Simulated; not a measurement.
## 1T-HfTe2 monolayer in a perpendicular field

Wanted: the out-of-plane response of the 1T-HfTe2 monolayer. A positive field points along +c.

Calculated with an electronic-structure code; plane-wave DFT, PBE-D3(BJ), built-in PAW.

## 1. Starting point

The cell holds 3 atoms: 2 Te and 1 Hf. Its edges and angles: a = 3.970 Å, b = 3.970 Å, c = 38.593 Å, α = 90.0°, β = 90.0°, γ = 120.0°. Vacuum lies along c.

## 2. Relaxation

The starting cell is a guess, so the in-plane lattice and the atoms are relaxed first, with the slab cut off from its images along the normal.

The input, input.yaml:

```yaml
crystal:
  lattice:
    - [3.97, 0.0, 0.0]
    - [-1.985, 3.438120853, 0.0]
    - [0.0, 0.0, 38.5931473298]
  atoms:
    - { symbol: Te, position: [0.6666666667, 0.3333333333, 0.4508572429] }
    - { symbol: Hf, position: [0.0, 0.0, 0.5] }
    - { symbol: Te, position: [0.3333333333, 0.6666666667, 0.5491427571] }
  periodic: [true, true, false]
kpoints:
  mp_grid: { grid: [12, 12, 1] }
hamiltonian:
  xc: pbe
  dispersion: d3bj
scf:
  occupations: { method: fermi_dirac, width: 0.05 }
  convergence: { dr2_threshold: 1.0e-09 }
relax:
  f_tol: 0.004
  max_steps: 90
  cell: {}
output:
  write_potential: true
  write_density: true
  volumetric_format: npy
```

The run is started by

```sh
$ dft run input.yaml --threads 2 --pin off --max-ram 3072MiB --backend cpu --events-out ev --progress --plain --runs-dir out
```

Numbers of over 12 decimals in the logs are rounded to 6 here.

The log of the run:

```text
Warning: relax.cell: scf.convergence.dr2_threshold = 1e-9 eV is looser than the 1.57686496665e-10 eV advised for a relaxation that steers and ends on the stress (1e-10 eV for each atom of the cell: 3, times the square of relax.cell.stress_2d_tol = 0.05 N/m over 13.8 Å (the atoms' height at the walk's start and 5 Å past either face), 3.625e-2 GPa, over a crystal's default 0.05). What an SCF threshold leaves in a stress goes as its square root, and in the free energy as the threshold itself, and one threshold admits the most on a small cell: [figures from the program's tests cut] Set scf.convergence.dr2_threshold to 1.57686496665e-10 eV or tighter. [rest of the remark cut]
Engine: dft, aarch64-unknown-linux-gnu
Pseudopotentials: kind: paw
Pseudopotential: Te, paw, valence charge 16, recommended cutoff 420 eV (normal), Te.paw
Pseudopotential: Hf, paw, valence charge 26, recommended cutoff 420 eV (normal), Hf.paw
Functional definition: PBE
  parameter kappa = 0.804
  parameter beta = 0.066725
  exchange = pbe_x(kappa = kappa, mu = beta*pi^2/3)
  correlation = pbe_c(beta = beta)
Crystal: 3 atoms, lattice volume = 526.771 Å³
Basis set: ecut = 420 eV, 10413 PW (Γ), exchange–correlation on 54×54×540 points (8 copies of the dense FFT grid, shifted against one another)
Bands: 35, of which v1, the nominal top of the filled ones, is band 29 counted from 1 (28 counted from 0)
Symmetry: 12 space group operations
Space group: P-3m1 (ITA 164), of the structure as read, at distance tolerance 8.1e-5 Å
k-points: 19 of 144
Non-local potential: Te, projectors of the file, l = 0: 2, l = 1: 2, l = 2: 2, l = 3: 2
Non-local potential: Hf, projectors of the file, l = 0: 3, l = 1: 2, l = 2: 2, l = 3: 3
PAW form: soft (Blöchl's): semilocal exchange-correlation on the pseudo side does not see the compensation charge
PAW one-centre angular grid: Te, 590 points (default); XC on 64 Gauss nodes
PAW one-centre angular grid: Hf, 590 points (default); XC on 64 Gauss nodes
Initial density: superposition of atomic densities (neutral atoms: chi_scale 0, normalization atom), corrected by the library's trained network
Initial wavefunctions: pseudopotential atomic-orbital guess
Functional: x = pbe(κ = 0.804, μ = 0.219515), c = pbe(β = 0.066725)
SCF iter   1: F=—  HF=-29684.474458 eV  |F-HF|=—  |Δ(HF+E_count)|=         —  Δρ=8.02e-4  dr2=1.40e-2  ethr=1.77e-3  ⟨swp⟩=14.2  Hψ=3948  notcnv=0  defer=4
preconditioner: auto → LDOS  [insulator: Δε(μ)=0.117 eV  Ē_g=11.196 eV  σ=0.050 eV  W_gap=0.50  n_scr=52 (ndim 8)  ℏωp=8.9 eV  f_vac=0.798  D(μ)=0.87/eV (n_scr^D=6)  ε∞_Penn≈1.6  β→1.0]
SCF iter   2: F=—  HF=-29684.480093 eV  |F-HF|=—  |Δ(HF+E_count)|=   5.64e-3  Δρ=1.13e-3  dr2=4.75e-2  ethr=2.42e-5  ⟨swp⟩=3.9  Hψ=1802  notcnv=0  defer=16
SCF iter   3: F=—  HF=-29684.472840 eV  |F-HF|=—  |Δ(HF+E_count)|=   7.25e-3  Δρ=1.58e-4  dr2=4.20e-4  ethr=2.42e-5  ⟨swp⟩=3.0  Hψ=1409  notcnv=0  defer=16
SCF iter   4: F=—  HF=-29684.472788 eV  |F-HF|=—  |Δ(HF+E_count)|=   5.22e-5  Δρ=4.62e-5  dr2=1.97e-5  ethr=7.24e-7  ⟨swp⟩=3.8  Hψ=1388  notcnv=0  defer=16
SCF iter   5: F=—  HF=-29684.472796 eV  |F-HF|=—  |Δ(HF+E_count)|=   8.64e-6  Δρ=1.91e-5  dr2=2.58e-6  ethr=3.39e-8  ⟨swp⟩=3.0  Hψ=1485  notcnv=0  defer=16
SCF iter   6: F=—  HF=-29684.472814 eV  |F-HF|=—  |Δ(HF+E_count)|=   1.83e-5  Δρ=5.15e-6  dr2=2.90e-7  ethr=4.45e-9  ⟨swp⟩=2.4  Hψ=1265  notcnv=0  defer=16
SCF iter   7: F=—  HF=-29684.472815 eV  |F-HF|=—  |Δ(HF+E_count)|=   1.18e-7  Δρ=1.81e-6  dr2=3.09e-8  ethr=4.99e-10  ⟨swp⟩=2.9  Hψ=1593  notcnv=0  defer=16
SCF iter   8: F=-29684.472815 eV  HF=-29684.472815 eV  |F-HF|=1.71e-8  |Δ(HF+E_count)|=   1.17e-7  Δρ=3.34e-7  dr2=2.98e-10  ethr=1.72e-12  ⟨swp⟩=11.8  Hψ=5798  notcnv=0
SCF 1 converged in 8 iterations: F = -29684.472815 eV  dr2 = 2.98e-10
  greatest PAW one-centre occupation: 0.998 electrons in one spin orbital (limit 2), on the Hf atom at site 1 (counted from 0), in its partial waves of l = 3
relax step   1: F+E_penalty+E_count = -29684.47281473 eV  Δ(F+E_penalty+E_count) = +0.000e0 eV  max|allowed force component| = 1.095e0 eV/Å  Δτ_max = 0.0000 Å  P = -2.978 N/m  Ω = 526.771 Å³  fix = [c, alpha, beta]  reactions: c +0.000 N/m  (8 SCF iters, accepted)
Crystal: 3 atoms, lattice volume = 521.403 Å³
Basis set: ecut = 420 eV, 10329 PW (Γ), exchange–correlation on 54×54×540 points (8 copies of the dense FFT grid, shifted against one another)
Initial density: handed on by an earlier stage of this run
Initial wavefunctions: those handed on with the density
iter 1 solved again at ethr=4.35e-4 eV; its pass at ethr=3.10e-3 eV (dr2=2.52e-1 eV) is discarded
SCF iter   1: F=—  HF=-29684.617200 eV  |F-HF|=—  |Δ(HF+E_count)|=         —  Δρ=4.03e-3  dr2=2.55e-1  ethr=4.35e-4  ⟨swp⟩=2.2  Hψ=4489  notcnv=0
preconditioner: auto → LDOS  [metal: Δε(μ)=0.049 eV  Ē_g=11.503 eV  σ=0.050 eV  W_gap=0.23  n_scr=52 (ndim 8)  ℏωp=8.9 eV  f_vac=0.809  D(μ)=1.05/eV (n_scr^D=6)  β→1.0]
SCF iter   2: F=—  HF=-29684.612239 eV  |F-HF|=—  |Δ(HF+E_count)|=   4.96e-3  Δρ=2.78e-3  dr2=2.22e-1  ethr=4.35e-4  ⟨swp⟩=5.1  Hψ=1328  notcnv=0  defer=2
SCF iter   3: F=—  HF=-29684.577312 eV  |F-HF|=—  |Δ(HF+E_count)|=   3.49e-2  Δρ=6.27e-4  dr2=6.91e-3  ethr=3.83e-4  ⟨swp⟩=4.3  Hψ=1285  notcnv=0  defer=4
SCF iter   4: F=—  HF=-29684.575690 eV  |F-HF|=—  |Δ(HF+E_count)|=   1.62e-3  Δρ=1.44e-4  dr2=7.63e-5  ethr=1.19e-5  ⟨swp⟩=3.5  Hψ=1490  notcnv=0  defer=6
SCF iter   5: F=—  HF=-29684.575787 eV  |F-HF|=—  |Δ(HF+E_count)|=   9.68e-5  Δρ=5.25e-5  dr2=1.32e-5  ethr=1.32e-7  ⟨swp⟩=3.1  Hψ=1499  notcnv=0  defer=6
SCF iter   6: F=—  HF=-29684.575784 eV  |F-HF|=—  |Δ(HF+E_count)|=   2.72e-6  Δρ=1.90e-5  dr2=9.62e-7  ethr=2.27e-8  ⟨swp⟩=3.0  Hψ=1484  notcnv=0  defer=6
SCF iter   7: F=—  HF=-29684.575801 eV  |F-HF|=—  |Δ(HF+E_count)|=   1.74e-5  Δρ=5.98e-6  dr2=8.78e-8  ethr=1.66e-9  ⟨swp⟩=3.0  Hψ=1304  notcnv=0  defer=6
SCF iter   8: F=—  HF=-29684.575802 eV  |F-HF|=—  |Δ(HF+E_count)|=   6.84e-7  Δρ=1.27e-6  dr2=6.15e-9  ethr=1.51e-10  ⟨swp⟩=2.8  Hψ=1275  notcnv=0  defer=6
SCF iter   9: F=-29684.575802 eV  HF=-29684.575802 eV  |F-HF|=4.54e-9  |Δ(HF+E_count)|=   5.00e-8  Δρ=1.79e-7  dr2=8.14e-11  ethr=1.72e-12  ⟨swp⟩=12.4  Hψ=5097  notcnv=0
SCF 2 converged in 9 iterations: F = -29684.575802 eV  dr2 = 8.14e-11
  greatest PAW one-centre occupation: 0.998 electrons in one spin orbital (limit 2), on the Hf atom at site 1 (counted from 0), in its partial waves of l = 0
relax step   2: F+E_penalty+E_count = -29684.57580203 eV  Δ(F+E_penalty+E_count) = -1.030e-1 eV  max|allowed force component| = 7.060e-1 eV/Å  Δτ_max = 0.1986 Å  P = +1.133 N/m  Ω = 521.403 Å³  energy of the carried Pulay correction = +1.595e-4 eV  fix = [c, alpha, beta]  reactions: c +0.000 N/m  (9 SCF iters, accepted)
Crystal: 3 atoms, lattice volume = 518.813 Å³
Basis set: ecut = 420 eV, 10257 PW (Γ), exchange–correlation on 54×54×540 points (8 copies of the dense FFT grid, shifted against one another)
iter 1 solved again at ethr=7.74e-5 eV; its pass at ethr=3.10e-3 eV (dr2=4.49e-2 eV) is discarded
SCF iter   1: F=—  HF=-29684.634553 eV  |F-HF|=—  |Δ(HF+E_count)|=         —  Δρ=1.59e-3  dr2=3.28e-2  ethr=7.74e-5  ⟨swp⟩=2.7  Hψ=3807  notcnv=0
preconditioner: auto → LDOS  [metal: Δε(μ)=0.032 eV  Ē_g=11.357 eV  σ=0.050 eV  W_gap=0.16  n_scr=52 (ndim 8)  ℏωp=8.9 eV  f_vac=0.802  D(μ)=1.09/eV (n_scr^D=6)  β→1.0]
SCF iter   2: F=—  HF=-29684.633756 eV  |F-HF|=—  |Δ(HF+E_count)|=   7.97e-4  Δρ=9.76e-4  dr2=2.98e-2  ethr=5.66e-5  ⟨swp⟩=4.0  Hψ=1126  notcnv=0
SCF iter   3: F=—  HF=-29684.629985 eV  |F-HF|=—  |Δ(HF+E_count)|=   3.77e-3  Δρ=2.95e-4  dr2=1.54e-3  ethr=5.13e-5  ⟨swp⟩=3.3  Hψ=1101  notcnv=0
SCF iter   4: F=—  HF=-29684.629708 eV  |F-HF|=—  |Δ(HF+E_count)|=   2.77e-4  Δρ=7.91e-5  dr2=3.54e-5  ethr=2.65e-6  ⟨swp⟩=3.6  Hψ=1465  notcnv=0
SCF iter   5: F=—  HF=-29684.629745 eV  |F-HF|=—  |Δ(HF+E_count)|=   3.76e-5  Δρ=2.56e-5  dr2=3.71e-6  ethr=6.11e-8  ⟨swp⟩=3.1  Hψ=1404  notcnv=0
SCF iter   6: F=—  HF=-29684.629761 eV  |F-HF|=—  |Δ(HF+E_count)|=   1.56e-5  Δρ=1.21e-5  dr2=4.47e-7  ethr=6.40e-9  ⟨swp⟩=3.1  Hψ=1504  notcnv=0
SCF iter   7: F=—  HF=-29684.629763 eV  |F-HF|=—  |Δ(HF+E_count)|=   1.72e-6  Δρ=3.14e-6  dr2=3.33e-8  ethr=7.71e-10  ⟨swp⟩=3.0  Hψ=1411  notcnv=0
SCF iter   8: F=—  HF=-29684.629763 eV  |F-HF|=—  |Δ(HF+E_count)|=   2.14e-7  Δρ=7.28e-7  dr2=2.14e-9  ethr=5.74e-11  ⟨swp⟩=3.6  Hψ=1503  notcnv=0
SCF iter   9: F=-29684.629763 eV  HF=-29684.629763 eV  |F-HF|=1.88e-9  |Δ(HF+E_count)|=   2.37e-8  Δρ=1.13e-7  dr2=3.90e-11  ethr=1.72e-12  ⟨swp⟩=11.8  Hψ=4858  notcnv=0
SCF 3 converged in 9 iterations: F = -29684.629763 eV  dr2 = 3.90e-11
relax step   3: F+E_penalty+E_count = -29684.62976298 eV  Δ(F+E_penalty+E_count) = -5.396e-2 eV  max|allowed force component| = 4.913e-2 eV/Å  Δτ_max = 0.0854 Å  P = -0.519 N/m  Ω = 518.813 Å³  energy of the carried Pulay correction = +2.370e-4 eV  fix = [c, alpha, beta]  reactions: c -0.000 N/m  (9 SCF iters, accepted)
[...]
relax step   4: F+E_penalty+E_count = -29684.63224897 eV  Δ(F+E_penalty+E_count) = -2.486e-3 eV  max|allowed force component| = 9.975e-3 eV/Å  Δτ_max = 0.0031 Å  P = -0.255 N/m  Ω = 514.753 Å³  energy of the carried Pulay correction = +3.593e-4 eV  fix = [c, alpha, beta]  reactions: c -0.000 N/m  (8 SCF iters, accepted)
[...]
relax step   5: F+E_penalty+E_count = -29684.63335182 eV  Δ(F+E_penalty+E_count) = -1.103e-3 eV  max|allowed force component| = 2.008e-3 eV/Å  Δτ_max = 0.0080 Å  P = +0.018 N/m  Ω = 509.593 Å³  energy of the carried Pulay correction = +5.161e-4 eV  fix = [c, alpha, beta]  reactions: c +0.000 N/m  (8 SCF iters, accepted)
Initial wavefunctions: pseudopotential atomic-orbital guess (no wavefunctions were taken with the density)
iter 1 solved again at ethr=1.80e-7 eV; its pass at ethr=3.10e-3 eV (dr2=1.05e-4 eV) is discarded
SCF iter   1: F=—  HF=-29684.632763 eV  |F-HF|=—  |Δ(HF+E_count)|=         —  Δρ=1.39e-5  dr2=1.38e-7  ethr=1.80e-7  ⟨swp⟩=6.8  Hψ=6761  notcnv=0
preconditioner: auto → LDOS  [metal: Δε(μ)=0.101 eV  Ē_g=11.386 eV  σ=0.050 eV  W_gap=0.45  n_scr=52 (ndim 8)  ℏωp=9.0 eV  f_vac=0.802  D(μ)=0.94/eV (n_scr^D=6)  β→1.0]
SCF iter   2: F=—  HF=-29684.632803 eV  |F-HF|=—  |Δ(HF+E_count)|=   3.92e-5  Δρ=1.21e-5  dr2=6.33e-7  ethr=2.38e-10  ⟨swp⟩=4.9  Hψ=2200  notcnv=0
SCF iter   3: F=—  HF=-29684.632801 eV  |F-HF|=—  |Δ(HF+E_count)|=   1.17e-6  Δρ=3.90e-6  dr2=1.38e-7  ethr=2.38e-10  ⟨swp⟩=3.4  Hψ=1543  notcnv=0
SCF iter   4: F=—  HF=-29684.632801 eV  |F-HF|=—  |Δ(HF+E_count)|=   5.77e-9  Δρ=6.84e-7  dr2=7.98e-9  ethr=2.37e-10  ⟨swp⟩=2.9  Hψ=1448  notcnv=0
SCF iter   5: F=-29684.632801 eV  HF=-29684.632801 eV  |F-HF|=1.53e-9  |Δ(HF+E_count)|=   1.09e-9  Δρ=1.69e-7  dr2=1.55e-10  ethr=1.72e-12  ⟨swp⟩=13.8  Hψ=6226  notcnv=0
SCF 6 converged in 5 iterations: F = -29684.632801 eV  dr2 = 1.55e-10
relax step   6: F+E_penalty+E_count = -29684.63280142 eV  Δ(F+E_penalty+E_count) = +5.504e-4 eV  max|allowed force component| = 2.136e-3 eV/Å  Δτ_max = 0.0000 Å  P = +0.019 N/m  Ω = 509.593 Å³  fix = [c, alpha, beta]  reactions: c +0.000 N/m  stress off target by 1.86e-2 N/m on what of the cell is left free  SCF on the basis re-selected at this cell (its energy is not comparable with the rows above)  (5 SCF iters)
basis re-selected at this cell: Δ(F+E_penalty+E_count) = +5.504e-4 eV, ΔP = +0.001 N/m vs the last step (what re-selecting the basis moved, of the pressure what is left beyond the Pulay correction that the steps carried, after the strain that the cell walked since its last selection, with what the two solves' SCF thresholds leave and, on support functions, any second-order correction that the steps lacked; it is no m [...]
SCF converged after 5 iterations
Free energy (F): -29684.632801 eV
Harris-Foulkes:  -29684.632801 eV  (|F-HF|=1.53e-9)
Internal energy: -29684.625467 eV  (E = F + TS)
E sigma→0 (E₀):  -29684.629134 eV
Entropy (-TS):   -0.007335 eV (-2.445 meV/atom)
Fermi energy:    -4.687092 eV
--- Per-component energies (eV) ---
  E_band       = -1567.535041
  E_kinetic    = 782.040233
  E_local      = -193201.348282  (includes V_loc(G=0)·N_el)
  E_nonlocal   = -1864.450183
  E_hartree    = 96262.377481
  E_xc         = -547.815628
  E_vxc        = -473.424135  (∫ρ·V_xc dr)
  E_paw        = -16251.669465  (= ΣΔE_a)
  E_vpaw       = 664.895288  (= ΣTr[D̂ρ^β])
  E_aug_tail   = -0.000393  (compensation charges beyond the density's cutoff)
  E_ewald      = 85137.152983
  E_disp       = -0.912214  (pairwise vdW)
  E_smearing   = -0.007335  (= −TS)
  E_closure    = 0.000000  (closes the sum)
  Σ components = -29684.632801   (vs F -29684.632801, Δ=0.00e0)
--- Forces (eV/Å), atoms counted from 1 ---
  atom   1  Te     0.00000000     0.00000000    -0.00213641
  atom   2  Hf     0.00000000    -0.00000000     0.00000000
  atom   3  Te     0.00000000    -0.00000000     0.00213641
  max |Σ_I F_I| component: 8.41e-30 eV/Å
--- 2D stress c σ (N/m, compression-positive) ---
        0.018582       0.000000       0.000000
       -0.000000       0.018582       0.000000
        0.000000       0.000000       0.000000
  P = ½ c Tr σ = 0.0186 N/m
--- Band table (eV; the first three rows and the last of 19) ---
  k-point 0: bands = [... 25 lower, -6.6263, -6.2433, -4.2094, -4.2094, -3.7560, -3.6969, -3.6969, -0.8720, ... 2 higher]
  k-point 1: bands = [... 25 lower, -6.6051, -5.9675, -5.0449, -4.6145, -3.7921, -3.2959, -3.2926, -1.0000, ... 2 higher]
  k-point 2: bands = [... 25 lower, -6.5669, -6.2696, -5.7713, -5.1108, -3.9964, -2.9388, -2.8269, -1.4446, ... 2 higher]
  k-point 18: bands = [... 25 lower, -8.3862, -7.2860, -6.9306, -6.9306, -3.0008, -2.6067, -2.6067, -0.7840, ... 2 higher]
  the weakly bound empty levels are not read free of the cell's end (no_gap_told)
--- Relaxed structure (5 steps of the walk, 5 accepted, 1 SCFs on fresh bases) ---
  F+E_penalty+E_count = -29684.63280142 eV   max|allowed force component| = 2.136e-3 eV/Å   (the final SCF, on the basis selected at the relaxed cell)
  cell:  # Å, volume = 509.5933 Å³
    - [3.904734, 0.0, 0]
    - [-1.952367, 3.381599, 0]
    - [0, 0, 38.5931473298]
  atoms:
    - { symbol: Te, position: [0.666667, 0.333333, 0.453503] }
    - { symbol: Hf, position: [0, 0, 0.500000] }
    - { symbol: Te, position: [0.333333, 0.666667, 0.546497] }
```

It took 72 s on 2 threads of Arm Neoverse V1, shared host; peak memory 0.85 GiB.

Relaxation path:

| step | energy less that of the first step (eV) | largest force component (eV/Å) | volume (Å³) |
| --- | --- | --- | --- |
| 1 | 0.0000 | 1.0946 | 526.77 |
| 2 | -0.1030 | 0.7060 | 521.40 |
| 3 | -0.1569 | 0.0491 | 518.81 |
| 4 | -0.1594 | 0.0100 | 514.75 |
| 5 | -0.1605 | 0.0020 | 509.59 |
| 6* | -0.1600 | 0.0021 | 509.59 |

Relaxation steps marked * repeat the geometry before them on a plane-wave basis chosen anew for their cell, so energy and pressure can jump there.

Forces are held to the 12 operations that the run works with; a distortion that breaks them can't arise in this run.

| cell as run | before | after | change |
| --- | --- | --- | --- |
| a (Å) | 3.970 | 3.905 | -1.6 % |
| b (Å) | 3.970 | 3.905 | -1.6 % |

The atoms that moved most (Å, along periodic axes as changes of fractional coordinates times the final cell, across vacuum about the mean position):

| atom | dx | dy | dz | length |
| --- | --- | --- | --- | --- |
| Te3 | 0.000 | 0.000 | -0.102 | 0.102 |
| Te1 | 0.000 | 0.000 | 0.102 | 0.102 |

Final coordinates:

```xyz
3
Lattice="3.9047 0.0000 0.0000 -1.9524 3.3816 0.0000 0.0000 0.0000 38.5931" Properties=species:S:1:pos:R:3
Te    1.9524    1.1272   17.5021
Hf    0.0000    0.0000   19.2966
Te    0.0000    2.2544   21.0910
```

This step gave:

```yaml
energy_at_zero_smearing: -29684.6291 eV
```

The lattice constant a goes from 3.970 to 3.905 Å.

[end of part 1 of 2]

[Logs are printed without paths, hosts, clocks, repeated set-up lines and the standing remarks that a program may print on its own settings, such as how far it seeks lower states.]

[Hosts, paths, dates, database ids (printed as entryN), source tags and the programs' standing remarks are cut or masked in the printed files.]

[Maps of the electrostatic potential energy from the program leave out the sawtooth potential of an applied field or a dipole correction, so their vacuum need not be flat; planar profiles and work functions include it.]
